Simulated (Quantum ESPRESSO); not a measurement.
# 2H-MoSSe, 1 layer, stepped through biaxial strain, part 3 of 7

What law, if any, do the results for 2H-MoSSe, 1 layer follow against biaxial strain?

Quantum ESPRESSO 7.5; plane-wave DFT, PBE, GBRV ultrasoft pseudopotentials.

So far. Step 2 (Variable-cell relaxation of the reference):  The last row is no step: it is a fresh SCF in the final cell with a new plane-wave basis, +0 meV from the row before. Step 3 (Relaxation with pw.x, -4 %): The relaxation lowers the energy by 14 meV an atom.

## (4) SCF with pw.x, -4 %

The self-consistent run of this member.

m0.scf.in

```
&control
  prefix = 'm0.scf'
  outdir = './out'
  pseudo_dir = './pseudo'
  calculation = 'scf'
  tprnfor = .true.
  tefield = .true.
  dipfield = .true.
/
&system
  ibrav = 0
  nat = 3
  ntyp = 3
  ecutwfc = 40
  ecutrho = 200
  occupations = 'smearing'
  smearing = 'fd'
  degauss = 0.002
  edir = 3
  emaxpos = 0.97
  eopreg = 0.04
  eamp = 0.0
  nbnd = 17
/
&electrons
  conv_thr = 1e-09
  mixing_beta = 0.4
  electron_maxstep = 120
  mixing_mode = 'plain'
/
ATOMIC_SPECIES
  Se  78.9710  se_pbe_v1.uspp.F.UPF
  Mo  95.9500  mo_pbe_v1.uspp.F.UPF
  S   32.0600  s_pbe_v1.4.uspp.F.UPF
CELL_PARAMETERS angstrom
  3.11960051616000 0.00000000000000 0.00000000000000
  -1.55980025760000 2.70165329664000 0.00000000000000
  0.00000000000000 0.00000000000000 18.39307137800000
ATOMIC_POSITIONS crystal
  Se  0.333333333300 0.666666666700 0.409962201000
  Mo  0.000000000000 0.000000000000 0.505309609000
  S   0.333333333300 0.666666666700 0.590811446800
K_POINTS automatic
  12 12 1 0 0 0
```

Run with:

```
OMP_NUM_THREADS=1 mpirun -n 4 pw.x -nk 4 -in m0.scf.in > m0.scf.out
```

Log:

```text
[banner, memory and clock lines left out]
Program PWSCF v.7.5 starts
[citation notice left out]

[...]
bravais-lattice index     =            0
     lattice parameter (alat)  =       5.8952  a.u.
     unit-cell volume          =    1046.1151 (a.u.)^3
     number of atoms/cell      =            3
     number of atomic types    =            3
     number of electrons       =        26.00
     number of Kohn-Sham states=           17
     kinetic-energy cutoff     =      40.0000  Ry
     charge density cutoff     =     200.0000  Ry
     scf convergence threshold =      1.0E-09
     mixing beta               =       0.4000
     number of iterations used =            8  plain     mixing
     Exchange-correlation=  SLA  PW   PBX  PBC
                           (   1   4   3   4   0   0   0)

[...]
PseudoPot. # 1 for Se read from file:
     ./pseudo/se_pbe_v1.uspp.F.UPF
     Pseudo is Ultrasoft + core correction, Zval =  6.0
     Generated by new atomic code, or converted to UPF format
     Using radial grid of  877 points,  6 beta functions with:
                l(1) =   0
                l(2) =   0
                l(3) =   1
                l(4) =   1
                l(5) =   2
                l(6) =   2
     Q(r) pseudized with  8 coefficients,  rinner =    1.300   1.300   1.300
                                                       1.300   1.300

     PseudoPot. # 2 for Mo read from file:
     ./pseudo/mo_pbe_v1.uspp.F.UPF
     Pseudo is Ultrasoft + core correction, Zval = 14.0
     Generated by new atomic code, or converted to UPF format
     Using radial grid of  889 points,  6 beta functions with:
                l(1) =   0
                l(2) =   0
                l(3) =   1
                l(4) =   1
                l(5) =   2
                l(6) =   2
     Q(r) pseudized with  6 coefficients,  rinner =    1.000   1.000   1.000
                                                       1.000   1.000

     PseudoPot. # 3 for S  read from file:
     ./pseudo/s_pbe_v1.4.uspp.F.UPF
     Pseudo is Ultrasoft + core correction, Zval =  6.0
     Generated by new atomic code, or converted to UPF format
     Using radial grid of  907 points,  6 beta functions with:
                l(1) =   0
                l(2) =   0
                l(3) =   1
                l(4) =   1
                l(5) =   2
                l(6) =   2
     Q(r) pseudized with  8 coefficients,  rinner =    1.300   1.300   1.300
                                                       1.300   1.300

     atomic species   valence    mass     pseudopotential
     Se                6.00    78.97100     Se( 1.00)
     Mo               14.00    95.95000     Mo( 1.00)
     S                 6.00    32.06000     S ( 1.00)

     No symmetry found

[...]
number of k points=    74  Fermi-Dirac smearing, width (Ry)=  0.0020
[...]
Dense  grid:    49903 G-vectors     FFT dimensions: (  27,  27, 160)

     Smooth grid:    35749 G-vectors     FFT dimensions: (  24,  24, 144)

     Initial potential from superposition of free atoms

     starting charge      25.9988, renormalised to      26.0000

     negative rho (up, down):  2.275E-03 0.000E+00

     Adding external electric field

     Computed dipole along edir(3) :
        Dipole               -0.0000 Ry au,         -0.0001 Debye
        Dipole field         -0.0000 Ry au,

        Potential amp.        0.0000 Ry
        Total length         33.3676 bohr

     Starting wfcs are   21 randomized atomic wfcs

     per-process dynamical memory:    58.0 Mb

     Self-consistent Calculation

     iteration #  1     ecut=    40.00 Ry     beta= 0.40
     Davidson diagonalization with overlap
     ethr =  1.00E-02,  avg # of iterations =  2.0

     negative rho (up, down):  2.325E-03 0.000E+00

     Adding external electric field

     Computed dipole along edir(3) :
        Dipole               -0.4729 Ry au,         -1.2021 Debye
        Dipole field         -0.0057 Ry au,

        Potential amp.        0.3791 Ry
        Total length         33.3676 bohr

     total energy              =    -207.08622403 Ry
     estimated scf accuracy    <       0.27363440 Ry

     iteration #  2     ecut=    40.00 Ry     beta= 0.40
[...]
negative rho (up, down):  2.246E-03 0.000E+00

[...]
Dipole                0.0588 Ry au,          0.1494 Debye
[...]
total energy              =    -207.05282328 Ry
     estimated scf accuracy    <       1.51911743 Ry

     iteration #  3     ecut=    40.00 Ry     beta= 0.40
[...]
negative rho (up, down):  2.249E-03 0.000E+00

[...]
Dipole               -0.0826 Ry au,         -0.2099 Debye
[...]
total energy              =    -207.18743523 Ry
     estimated scf accuracy    <       0.10852628 Ry

     iteration #  4     ecut=    40.00 Ry     beta= 0.40
[...]
negative rho (up, down):  2.303E-03 0.000E+00

[...]
Dipole               -0.0716 Ry au,         -0.1820 Debye
[...]
total energy              =    -207.19858275 Ry
     estimated scf accuracy    <       0.00916542 Ry

     iteration #  5     ecut=    40.00 Ry     beta= 0.40
[...]
negative rho (up, down):  2.309E-03 0.000E+00

[...]
Dipole               -0.0668 Ry au,         -0.1698 Debye
[...]
total energy              =    -207.19981678 Ry
     estimated scf accuracy    <       0.00165926 Ry

     iteration #  6     ecut=    40.00 Ry     beta= 0.40
[...]
negative rho (up, down):  2.324E-03 0.000E+00

[...]
Dipole               -0.0690 Ry au,         -0.1754 Debye
[...]
total energy              =    -207.20015536 Ry
     estimated scf accuracy    <       0.00028519 Ry

[...]
iteration #  9     ecut=    40.00 Ry     beta= 0.40
[...]
negative rho (up, down):  2.332E-03 0.000E+00

[...]
Dipole               -0.0695 Ry au,         -0.1768 Debye
[...]
total energy              =    -207.20018762 Ry
     estimated scf accuracy    <       0.00000039 Ry

     iteration # 10     ecut=    40.00 Ry     beta= 0.40
[...]
negative rho (up, down):  2.332E-03 0.000E+00

[...]
Dipole               -0.0695 Ry au,         -0.1767 Debye
[...]
total energy              =    -207.20018783 Ry
     estimated scf accuracy    <       0.00000004 Ry

     iteration # 11     ecut=    40.00 Ry     beta= 0.40
[...]
negative rho (up, down):  2.333E-03 0.000E+00

[...]
Dipole               -0.0696 Ry au,         -0.1768 Debye
[...]
total energy              =    -207.20018786 Ry
     estimated scf accuracy    <       0.00000002 Ry

     iteration # 12     ecut=    40.00 Ry     beta= 0.40
[...]
negative rho (up, down):  2.333E-03 0.000E+00

[...]
Dipole               -0.0696 Ry au,         -0.1770 Debye
[...]
End of self-consistent calculation

          k = 0.0000 0.0000 0.0000 (  4383 PWs)   bands (ev):

   -60.4368 -34.6579 -34.3152 -34.3152 -14.3060 -13.0119  -5.4826  -2.0973
    -1.8944  -1.8944  -0.5510  -0.5510  -0.1694   3.4085   3.4085   3.7818
     3.7818

          k = 0.0000 0.0962 0.0000 (  4429 PWs)   bands (ev):

   -60.4336 -34.6518 -34.3460 -34.3222 -14.1918 -12.9493  -5.3461  -2.3934
    -2.0062  -1.8052  -0.7028  -0.6380  -0.1336   3.1827   3.2859   3.4419
     3.7541

[...]
the Fermi energy is     1.0132 ev

!    total energy              =    -207.20018786 Ry
     estimated scf accuracy    <          3.6E-10 Ry
     smearing contrib. (-TS)   =      -0.00000000 Ry
     internal energy E=F+TS    =    -207.20018786 Ry

     The total energy is F=E-TS. E is the sum of the following terms:
     one-electron contribution =    -991.97863137 Ry
     hartree contribution      =     497.72966189 Ry
     xc contribution           =     -57.66310938 Ry
     ewald contribution        =     344.71183278 Ry
     electric field correction =       0.00005822 Ry

     convergence has been achieved in  12 iterations

     negative rho (up, down):  2.333E-03 0.000E+00

     Forces acting on atoms (cartesian axes, Ry/au):

     atom    1 type  1   force =     0.00000006    0.00000004    0.00007793
     atom    2 type  2   force =    -0.00000011   -0.00000008   -0.00023127
     atom    3 type  3   force =     0.00000005    0.00000004    0.00015334

     Total force =     0.000288     Total SCF correction =     0.000047
     SCF correction compared to forces is large: reduce conv_thr to get better values

[...]
```

It took 29 s on 4 MPI ranks of Arm Neoverse V2, shared host; peak memory 0.5 GiB.

Numbers from this step:

* free energy: -2819.1022 eV
* Fermi energy: 1.013 eV
* dipole along the normal: -0.03685 e·Å
* valence top, on the run's zero: 0.3180 eV
* conduction bottom, on the run's zero: 1.847 eV
* gap by band count: 1.529 eV

## (5) Electrostatic potential, -4 %

plot_num = 11 writes the bare and Hartree potential, from which vacuum levels or, in a crystal, the mean potential are read.

m0.pot.in

```
&inputpp
  prefix = 'm0.scf'
  outdir = './out'
  filplot = 'm0.pot.dat'
  plot_num = 11
/
```

Run with:

```
OMP_NUM_THREADS=1 mpirun -n 4 pp.x -in m0.pot.in > m0.pot.out
```

Log:

```text
[banner, memory and clock lines left out]
Program POST-PROC v.7.5 starts

          URL

     ./out/m0.scf.save/

     IMPORTANT: XC functional enforced from input :
     Exchange-correlation= PBE
                           (   1   4   3   4   0   0   0)
     Any further DFT definition will be discarded
     Please, verify this is what you really want

     negative rho (up, down):  2.333E-03 0.000E+00

     Adding external electric field

     Computed dipole along edir(3) :
        Dipole               -0.0696 Ry au,         -0.1770 Debye
        Dipole field         -0.0008 Ry au,

        Potential amp.        0.0558 Ry
        Total length         33.3676 bohr

     Calling punch_plot, plot_num =  11

     Adding external electric field

     Computed dipole along edir(3) :
        Dipole               -0.0696 Ry au,         -0.1770 Debye
        Dipole field         -0.0008 Ry au,

        Potential amp.        0.0558 Ry
        Total length         33.3676 bohr

     Writing data to file  m0.pot.dat
     Message from routine chdens:
     namelist plot not found or invalid, exiting
```

Wall time 1 s (4 MPI ranks); peak memory 0.09 GiB.

Read from the output:

- slope of the potential above: 7.24e-5 eV/Å
- upper vacuum line continued to the top atoms, over the valence top: 5.880 eV
- slope of the potential below: -4.51e-5 eV/Å
- lower vacuum line continued to the bottom atoms, over the valence top: 5.090 eV
- vacuum level at the upper face over the valence top of the mesh: 5.881 eV
- vacuum level at the lower face over the valence top of the mesh: 5.090 eV

Electrostatic potential energy of an electron, with the sawtooth; zero at the highest filled level of the SCF mesh. Potential energy, planar mean against z:

z (Å), potential energy, planar mean (eV) and a bar from the least value:
```
        0        5.3 #############################
        1        5.1 #############################
        2        5.1 #############################
        3        5.1 #############################
        4        5.1 #############################
        5        5.1 #############################
        6        4.5 #############################
        7       -6.7 ################
        8      -10.5 ############
        9      -21.9 
       10       -7.6 ###############
       11      -12.8 ##########
       12        4.4 ############################
       13        5.8 ##############################
       14        5.9 ##############################
       15        5.9 ##############################
       16        5.9 ##############################
       17        5.9 ##############################
       18        5.7 ##############################
```

(Continued in part 4 of 7.)

[Logs are printed without paths, hosts, clocks, repeated set-up lines and the standing remarks that a program may print on its own settings, such as how far it seeks lower states.]

[Hosts, paths, dates, database ids (printed as entryN), source tags and the programs' standing remarks are cut or masked in the printed files.]

[Maps of the electrostatic potential energy from the unnamed code leave out the sawtooth potential of an applied field or a dipole correction, so their vacuum need not be flat; planar profiles and work functions include it.]
